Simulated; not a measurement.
# The false plateau in GW convergence: Ta2O5 (Pmmn)

Can the band sum of G0W0 be converged at a fixed screening cutoff? A test on Ta2O5 (Pmmn).

Program: an electronic-structure code. Level of theory: G0W0 on LDA, plane waves, PAW; PAW set soft_1. Results are calculated unless marked as measured.

### Step 1. Starting point

The structure is orthorhombic, space group Pmmn (No. 59). The conventional cell has a = 3.841 Å, b = 13.037 Å, c = 3.874 Å, α = 90.00°, β = 90.00°, γ = 90.00°. Nearest to Ta lie 6 O at 1.88 to 2.21 Å. O has 3 Ta at 1.99 to 2.21 Å nearest. O has 2 Ta at 1.88 to 2.00 Å nearest. Nearest to O lie 2 Ta at 1.90 Å. Farther neighbours and most contacts between anions are not listed.

The cell and positions are those that the Materials Project relaxed with its own functionals (PBE, PBE+U or r2SCAN), kept fixed. Spin-orbit coupling is left out unless a step names it.

### Step 2. 155 empty bands, screening to 50 eV

Now the one-shot GW correction: screening in the RPA, then the self-energy of the levels asked for. This step takes PAW set soft_1 files.

The input, input.yaml:

```yaml
crystal:
  lattice:
    - [3.84085413, 0.0, 0.0]
    - [0.0, 13.0373230544, 0.0]
    - [0.0, 0.0, 3.8741645114]
  atoms:
    - { symbol: Ta, position: [0.0, 0.14579693, 0.02271197] }
    - { symbol: Ta, position: [0.5, 0.35420307, 0.97728803] }
    - { symbol: Ta, position: [0.5, 0.64579693, 0.97728803] }
    - { symbol: Ta, position: [0.0, 0.85420307, 0.02271197] }
    - { symbol: O, position: [0.5, 0.18522554, 0.00205837] }
    - { symbol: O, position: [0.0, 0.31477446, 0.99794163] }
    - { symbol: O, position: [0.0, 0.68522554, 0.99794163] }
    - { symbol: O, position: [0.5, 0.81477446, 0.00205837] }
    - { symbol: O, position: [0.0, 0.85107074, 0.50764741] }
    - { symbol: O, position: [0.5, 0.64892926, 0.49235259] }
    - { symbol: O, position: [0.5, 0.35107074, 0.49235259] }
    - { symbol: O, position: [0.5, 0.5, 0.99500122] }
    - { symbol: O, position: [0.0, 0.0, 0.00499878] }
    - { symbol: O, position: [0.0, 0.14892926, 0.50764741] }
kpoints:
  mp_grid: { grid: [4, 2, 4] }
hamiltonian:
  xc: lda
  pseudopotentials: { kind: paw, paw: { folder: soft_1 }, xc_functional: pbe }
scf:
  occupations: { method: fixed }
gw:
  n_empty_bands: 155
  ecut_chi: 50
  qp_bands: [v4, c4]
  qp_kpoints: band_edges
  screening: { model: contour_deformation }
```

The run is started by

```bash
dft run input.yaml --threads 2 --pin off --max-ram 92160MiB --backend cuda --events-out ev --progress --plain --runs-dir out --devices 1 --max-vram 13GiB
```

Numbers of over 12 decimals in the logs are rounded to 6 here.

Log:

```text
GPUs: using 1 of 1 available (devices: 1).
Engine: dft, x86_64-unknown-linux-gnu
Pseudopotentials: kind: paw
Pseudopotential: Ta, paw, valence charge 13, recommended cutoff 420 eV (normal), soft_1/Ta.paw
Pseudopotential: O, paw, valence charge 6, recommended cutoff 420 eV (normal), soft_1/O.paw
Functional definition: SPW92
  exchange = slater_x
  correlation = pw_c
device memory: the entry about to start is reckoned to put 2.3 GiB on a device that reports 29.8 GiB free (of which the cap on the GPU budget leaves the run 13.0 GiB)
GPU FFT provider: cuFFT
GPU libraries: cuBLAS 13.8.2, cuFFT 12.4.0, cuSOLVER 12.3.4
Crystal: 14 atoms, lattice volume = 193.997 Å³
Basis set: ecut = 420 eV, 3823 PW (Γ)
Bands: 70, of which v1, the nominal top of the filled ones, is band 56 counted from 1 (55 counted from 0)
Symmetry: 8 space group operations
Space group: Pmmn (ITA 59), of the structure as read, at distance tolerance 5.8e-5 Å
k-points: 18 of 32
Non-local potential: Ta, projectors of the file, l = 0: 3, l = 1: 2, l = 2: 2, l = 3: 1
Non-local potential: O, projectors of the file, l = 0: 2, l = 1: 2, l = 2: 1
PAW form: soft (Blöchl's): semilocal exchange-correlation on the pseudo side does not see the compensation charge
PAW frozen core: Ta, regenerated for the run's functional, and the local potential with it (the file was generated under x = pbe(κ = 0.804, μ = 0.219515), c = pbe(β = 0.066725))
PAW frozen core: O, regenerated for the run's functional, and the local potential with it (the file was generated under x = pbe(κ = 0.804, μ = 0.219515), c = pbe(β = 0.066725))
PAW one-centre angular grid: Ta, 590 points (default); XC on 64 Gauss nodes
PAW one-centre angular grid: O, 110 points (default); XC on 64 Gauss nodes
Initial density: superposition of atomic densities (chi_scale 0.1, normalization cell, long waves kept (reshape's long-wave potential 0.02 eV rms))
Initial wavefunctions: pseudopotential atomic-orbital guess
GPU buffer pool allocated for 65610 grid points (all kernels)
GPU transforms: local potential and band sums: pruned to the plane-wave sphere, on 25×90×25
Functional: x = slater, c = lda
SCF iter   1: F=—  HF=-44302.657111 eV  |F-HF|=—  |Δ(HF+E_count)|=         —  Δρ=6.30e-2  dr2=6.81e0  ethr=3.10e-3  ⟨swp⟩=3.9  Hψ=4050  notcnv=0  defer=174
preconditioner: auto → Resta (q_TF=auto, 2.490 Å⁻¹)  ε∞=5.2  [insulator: Δε(μ)=2.668 eV  Ē_g=11.649 eV  n_scr=50 (ndim 8)  ℏωp=23.8 eV  f_vac=0.086  ε∞_Penn≈5.2]
SCF iter   2: F=—  HF=-44301.386032 eV  |F-HF|=—  |Δ(HF+E_count)|=    1.27e0  Δρ=3.36e-2  dr2=1.50e0  ethr=3.10e-3  ⟨swp⟩=2.0  Hψ=2119  notcnv=0  defer=190
SCF iter   3: F=—  HF=-44301.064765 eV  |F-HF|=—  |Δ(HF+E_count)|=   3.21e-1  Δρ=1.49e-2  dr2=5.04e-1  ethr=1.34e-3  ⟨swp⟩=2.0  Hψ=1663  notcnv=0  defer=214
SCF iter   4: F=—  HF=-44300.937273 eV  |F-HF|=—  |Δ(HF+E_count)|=   1.27e-1  Δρ=4.01e-3  dr2=3.89e-2  ethr=4.50e-4  ⟨swp⟩=2.1  Hψ=1890  notcnv=0  defer=215
SCF iter   5: F=—  HF=-44300.939154 eV  |F-HF|=—  |Δ(HF+E_count)|=   1.88e-3  Δρ=3.32e-3  dr2=2.03e-2  ethr=3.47e-5  ⟨swp⟩=2.0  Hψ=1994  notcnv=0  defer=216
SCF iter   6: F=—  HF=-44300.937462 eV  |F-HF|=—  |Δ(HF+E_count)|=   1.69e-3  Δρ=6.25e-4  dr2=1.21e-3  ethr=1.81e-5  ⟨swp⟩=2.0  Hψ=1832  notcnv=0  defer=216
SCF iter   7: F=—  HF=-44300.938386 eV  |F-HF|=—  |Δ(HF+E_count)|=   9.25e-4  Δρ=1.66e-4  dr2=5.56e-5  ethr=1.08e-6  ⟨swp⟩=2.0  Hψ=1574  notcnv=0  defer=179
SCF iter   8: F=—  HF=-44300.938454 eV  |F-HF|=—  |Δ(HF+E_count)|=   6.82e-5  Δρ=1.91e-4  dr2=5.87e-5  ethr=4.96e-8  ⟨swp⟩=2.1  Hψ=1831  notcnv=0  defer=152
SCF iter   9: F=—  HF=-44300.938448 eV  |F-HF|=—  |Δ(HF+E_count)|=   6.88e-6  Δρ=3.09e-5  dr2=1.98e-6  ethr=4.96e-8  ⟨swp⟩=2.0  Hψ=1789  notcnv=0  defer=152
SCF iter  10: F=-44300.938448 eV  HF=-44300.938448 eV  |F-HF|=1.70e-8  |Δ(HF+E_count)|=   8.84e-7  Δρ=4.60e-6  dr2=5.71e-8  ethr=8.93e-11  ⟨swp⟩=10.1  Hψ=4890  notcnv=0
[...]
NSCF: frozen V_eff on 18 k-points
G₀W₀ screening: q 1/18
[... further progress lines ...]
SCF converged after 10 iterations
Free energy (F): -44300.938448 eV
Harris-Foulkes:  -44300.938448 eV  (|F-HF|=1.70e-8)
Internal energy: -44300.938448 eV  (E = F + TS)
E sigma→0 (E₀):  -44300.938448 eV
Fermi energy:    6.595912 eV
--- Per-component energies (eV) ---
  E_band       = -1140.220221
  E_kinetic    = 3216.876620
  E_local      = -8838.125654  (includes V_loc(G=0)·N_el)
  E_nonlocal   = 529.128098
  E_hartree    = 3326.234613
  E_xc         = -1964.111610
  E_vxc        = -1823.446659  (∫ρ·V_xc dr)
  E_paw        = -33751.141980  (= ΣΔE_a)
  E_vpaw       = -877.128655  (= ΣTr[D̂ρ^β])
  E_aug_tail   = 0.008456  (compensation charges beyond the density's cutoff)
  E_ewald      = -6821.812195
  E_core_change = 2.005203  (= ΣΔE_core)
  E_smearing   = -0.000000  (= −TS)
  E_closure    = 0.000000  (closes the sum)
  Σ components = -44300.938448   (vs F -44300.938448, Δ=0.00e0)
--- Band table (eV; the first three rows and the last of 18) ---
  k-point 0: bands = [... 52 lower, 5.7607, 5.8359, 5.9144, 5.9810, 8.8096, 8.8366, 9.2338, 9.2645, ... 10 higher]
  k-point 1: bands = [... 52 lower, 5.2041, 5.4362, 5.9453, 6.1205, 10.2892, 10.4754, 10.5219, 10.6327, ... 10 higher]
  k-point 2: bands = [... 52 lower, 4.9566, 5.2839, 6.2895, 6.3018, 10.6478, 10.8175, 11.9810, 12.0486, ... 10 higher]
  k-point 17: bands = [... 52 lower, 6.4857, 6.4857, 6.5959, 6.5959, 9.7562, 9.7562, 11.5351, 11.5351, ... 10 higher]
--- G₀W₀: contour deformation, 6 samples at zero and on the imaginary axis and 2 off it, 32 q-points, 155 empty bands' worth ---
  eigenvalues of the whole cell's RPA ε∞ on this k-mesh (on a slab, of 1 + 4πα/V) = 4.6983, 4.9162, 7.1398; static W/v taken at q = 0 is 0.168399
  bands read: the sum over 211 bands ends inside a degenerate multiplet in 12 slots, whose members it reads at an even weight; the widest, k=3: bands 211 to 212 (counted from 1) at 1/2 each
  gw.qp_kpoints: band_edges: 13 of 18 stored k-points solved, in 1 pass; an edge of the gap read off the rows below is read off those points alone
    valence top: of the k-points left out ik 16 came nearest to being solved in a further pass, in band 53 (counted from 1, as in the quasiparticle table): it holds the edge there only if its correction is more favourable than any solved in that band by at least 0.552 eV; those differ by 0.164 eV
    conduction bottom: of the k-points left out ik 7 came nearest to being solved in a further pass, in band 57 (counted from 1, as in the quasiparticle table): it holds the edge there only if its correction is more favourable than any solved in that band by at least 0.869 eV; those differ by 0.111 eV
    ik  band        ε_KS         Σx   Σc(E_QP)       V_xc       Z   E_QP_lin       E_QP  E_QP is
     0    53      5.7607   -24.9214     4.6870   -20.1598  0.7329     5.6860     5.6861  root
     0    54      5.8359   -27.1450     4.9397   -22.1617  0.7477     5.7921     5.7922  root
     0    55      5.9144   -25.3083     4.6562   -20.6197  0.7374     5.8819     5.8819  root
     0    56      5.9810   -27.7621     5.0052   -22.7263  0.7521     5.9503     5.9503  root
     0    57      8.8096   -13.0774    -4.1327   -18.7842  0.8011    10.4200    10.3837  root
     0    58      8.8366   -13.1978    -4.0507   -18.8154  0.8006    10.4390    10.4035  root
     0    59      9.2338   -13.3730    -4.3273   -19.3263  0.7964    10.9032    10.8599  root
     0    60      9.2645   -13.4236    -4.2776   -19.3252  0.7962    10.9305    10.8885  root
     1    53      5.2041   -25.2589     4.9945   -20.1464  0.7312     5.0858     5.0861  root
     1    54      5.4362   -25.2180     4.9762   -20.1168  0.7332     5.3110     5.3113  root
     1    55      5.9453   -25.4717     4.9711   -20.3968  0.7354     5.8413     5.8415  root
     1    56      6.1205   -25.7075     4.9157   -20.7193  0.7366     6.0479     6.0480  root
     1    57     10.2892   -14.0536    -4.3299   -20.0048  0.7808    11.9611    11.9104  root
     1    58     10.4754   -14.0434    -4.4620   -20.1421  0.7791    12.1658    12.1120  root
[...]
17    56      6.5959   -26.3274     4.9972   -21.3288  0.7415     6.5945     6.5945  root
    17    57      9.7562   -13.6200    -4.5142   -19.8157  0.7887    11.4893    11.4377  root
    17    58      9.7562   -13.6200    -4.5142   -19.8157  0.7887    11.4893    11.4377  root
    17    59     11.5351   -15.0101    -4.9555   -21.7465  0.7571    13.3978    13.3160  root
    17    60     11.5351   -15.0101    -4.9555   -21.7465  0.7571    13.3978    13.3160  root
```

It took 26 s on 1 × NVIDIA H100 80GB HBM3 (shared by 6 runs) with 2 threads of AMD EPYC 7R13 (Zen 3), shared host; peak memory 1.4 GiB; 37 s of CPU time.

This step gave:

| Property | Result |
| --- | --- |
| bands summed | 211 |
| RPA ε∞ on this mesh (eigenvalues) | 4.698, 4.916, 7.140 |
| plane waves in the screening matrix | 139 |
| q-points in the mesh | 32 |
| G0W0 gap on the mesh | 3.789 eV |
| k of the valence top | -0.5, -0.5, -0.5 |
| k of the conduction bottom | 0, 0, 0 |
| starting gap on the mesh | 2.214 eV |
| Z at the valence top | 0.7415 |
| Z at the conduction bottom | 0.8011 |
| least direct G0W0 gap on the computed points | 4.433 eV |

The gap on the mesh goes from 2.21 eV to 3.79 eV, a correction of +1.58 eV. Between the two edge states, bare exchange in place of the xc potential would open the gap by 10.71 eV, and correlation takes back 9.13 eV.

### Step 3. 809 empty bands, screening to 50 eV

input.yaml, as its differences from that of step 2:

```diff
@@ -28,3 +28,3 @@
 gw:
-  n_empty_bands: 155
+  n_empty_bands: 809
   ecut_chi: 50
```

Log:

```text
GPUs: using 1 of 1 available (devices: 1).
[...]
GPU FFT provider: cuFFT
GPU libraries: cuBLAS 13.8.2, cuFFT 12.4.0, cuSOLVER 12.3.4
Crystal: 14 atoms, lattice volume = 193.997 Å³
Basis set: ecut = 420 eV, 3823 PW (Γ)
Bands: 70, of which v1, the nominal top of the filled ones, is band 56 counted from 1 (55 counted from 0)
Symmetry: 8 space group operations
[...]
k-points: 18 of 32
[...]
0    60      9.2645   -13.4236    -4.6400   -19.3252  0.7955    10.5491    10.5259  root
[...]
17    57      9.7562   -13.6200    -4.8685   -19.8157  0.7879    11.1128    11.0834  root
    17    58      9.7562   -13.6200    -4.8685   -19.8157  0.7879    11.1128    11.0834  root
    17    59     11.5351   -15.0101    -5.3071   -21.7465  0.7566    13.0132    12.9645  root
    17    60     11.5351   -15.0101    -5.3071   -21.7465  0.7566    13.0132    12.9645  root
[key lines of the parts left out:]
SCF converged after 10 iterations
Free energy (F): -44300.938448 eV
Fermi energy:    6.595912 eV
```

Run time: 82 s. Hardware: 1 × NVIDIA H100 80GB HBM3 (shared by 6 runs) with 2 threads; peak memory 2.7 GiB.

Numbers from this step:

```yaml
bands_summed: 865
rpa_eps_infinity_on_this_mesh_eigenvalues: 4.707, 4.923, 7.150
plane_waves_in_the_screening_matrix: 139
g0w0_gap_on_the_mesh: 3.645 eV
k_of_the_valence_top: -0.5, -0.5, -0.5
k_of_the_conduction_bottom: 0, 0, 0
starting_gap_on_the_mesh: 2.214 eV
least_direct_g0w0_gap_on_the_computed_points: 4.301 eV
```

Against the run with 4×2×4 mesh, 155 empty bands, screening to 50 eV, PAW set soft_1 files, the gap moves by −0.14 eV.

### Step 4. 440 empty bands, screening to 100 eV

Another rung: the empty bands reach about as high as the screening cutoff, so the two stay in balance.

input.yaml, as its differences from that of step 3:

```diff
@@ -28,4 +28,4 @@
 gw:
-  n_empty_bands: 809
-  ecut_chi: 50
+  n_empty_bands: 440
+  ecut_chi: 100
   qp_bands: [v4, c4]
```

Log:

```text
GPUs: using 1 of 1 available (devices: 1).
[...]
GPU FFT provider: cuFFT
GPU libraries: cuBLAS 13.8.2, cuFFT 12.4.0, cuSOLVER 12.3.4
Crystal: 14 atoms, lattice volume = 193.997 Å³
Basis set: ecut = 420 eV, 3823 PW (Γ)
Bands: 70, of which v1, the nominal top of the filled ones, is band 56 counted from 1 (55 counted from 0)
Symmetry: 8 space group operations
[...]
k-points: 18 of 32
[...]
14    60     11.4608   -14.8426    -5.2892   -21.5665  0.7526    12.9424    12.8955  root *
[...]
17    57      9.7562   -13.6200    -4.8571   -19.8157  0.7831    11.1253    11.0947  root
    17    58      9.7562   -13.6200    -4.8571   -19.8157  0.7831    11.1253    11.0947  root
    17    59     11.5351   -15.0101    -5.3026   -21.7465  0.7493    13.0168    12.9689  root
    17    60     11.5351   -15.0101    -5.3026   -21.7465  0.7493    13.0168    12.9689  root
[key lines of the parts left out:]
SCF converged after 10 iterations
Free energy (F): -44300.938448 eV
Fermi energy:    6.595912 eV
```

Wall time 42 s (1 × NVIDIA H100 80GB HBM3 (shared by 6 runs) with 2 threads); peak memory 2.3 GiB.

The G0W0 gap on the mesh is 3.643 eV.

### Step 5. 2288 empty bands, screening to 100 eV

input.yaml, as its differences from that of step 4:

```diff
@@ -28,3 +28,3 @@
 gw:
-  n_empty_bands: 440
+  n_empty_bands: 2288
   ecut_chi: 100
```

Log:

```text
GPUs: using 1 of 1 available (devices: 1).
[...]
GPU FFT provider: cuFFT
GPU libraries: cuBLAS 13.8.2, cuFFT 12.4.0, cuSOLVER 12.3.4
Crystal: 14 atoms, lattice volume = 193.997 Å³
Basis set: ecut = 420 eV, 3823 PW (Γ)
Bands: 70, of which v1, the nominal top of the filled ones, is band 56 counted from 1 (55 counted from 0)
Symmetry: 8 space group operations
[...]
k-points: 18 of 32
[...]
0    60      9.2645   -13.4236    -4.8191   -19.3252  0.7901    10.3637    10.3469  root
[...]
17    57      9.7562   -13.6200    -5.0419   -19.8157  0.7826    10.9317    10.9099  root
    17    58      9.7562   -13.6200    -5.0419   -19.8157  0.7826    10.9317    10.9099  root
    17    59     11.5351   -15.0101    -5.4947   -21.7465  0.7490    12.8117    12.7769  root
    17    60     11.5351   -15.0101    -5.4947   -21.7465  0.7490    12.8117    12.7769  root
[key lines of the parts left out:]
SCF converged after 10 iterations
Free energy (F): -44300.938448 eV
Fermi energy:    6.595912 eV
```

The job ended after 10 min (1 × NVIDIA H100 80GB HBM3 (shared by 6 runs) with 2 threads; peak memory 8.5 GiB; 19 min of CPU time).

The G0W0 gap on the mesh is 3.619 eV.

### Step 6. 155 empty bands, screening to 150 eV

input.yaml, as its differences from that of step 5:

```diff
@@ -28,4 +28,4 @@
 gw:
-  n_empty_bands: 2288
-  ecut_chi: 100
+  n_empty_bands: 155
+  ecut_chi: 150
   qp_bands: [v4, c4]
```

Log:

```text
GPUs: using 1 of 1 available (devices: 1).
[...]
GPU FFT provider: cuFFT
GPU libraries: cuBLAS 13.8.2, cuFFT 12.4.0, cuSOLVER 12.3.4
Crystal: 14 atoms, lattice volume = 193.997 Å³
Basis set: ecut = 420 eV, 3823 PW (Γ)
Bands: 70, of which v1, the nominal top of the filled ones, is band 56 counted from 1 (55 counted from 0)
Symmetry: 8 space group operations
[...]
k-points: 18 of 32
[...]
0    60      9.2645   -13.4236    -4.2036   -19.3252  0.7909    11.0109    10.9625  root
[...]
17    57      9.7562   -13.6200    -4.4410   -19.8157  0.7834    11.5694    11.5109  root
    17    58      9.7562   -13.6200    -4.4410   -19.8157  0.7834    11.5694    11.5109  root
    17    59     11.5351   -15.0101    -4.9046   -21.7465  0.7484    13.4569    13.3670  root
    17    60     11.5351   -15.0101    -4.9046   -21.7465  0.7484    13.4569    13.3670  root
[key lines of the parts left out:]
SCF converged after 10 iterations
Free energy (F): -44300.938448 eV
Fermi energy:    6.595912 eV
```

Wall time 43 s (1 × NVIDIA H100 80GB HBM3 (shared by 6 runs) with 2 threads); peak memory 3.1 GiB; 58 s of CPU time.

The G0W0 gap on the mesh is 3.732 eV.

(Continued in part 2 of 2.)

[Paths, hosts, dates, memory and timing lines, banners, echoed tables and standing remarks are left out of the program output.]

[Logs are printed without paths, hosts, clocks, repeated set-up lines and the standing remarks that a program may print on its own settings, such as how far it seeks lower states.]

[Runs of the session that timed out or met a known fault of the program may be left out.]

[Cells called generated may have been cut or substituted from an entry of the Crystallography Open Database or the Materials Project.]

[Hosts, paths, dates, database ids (printed as entryN), source tags and the programs' standing remarks are cut or masked in the printed files.]
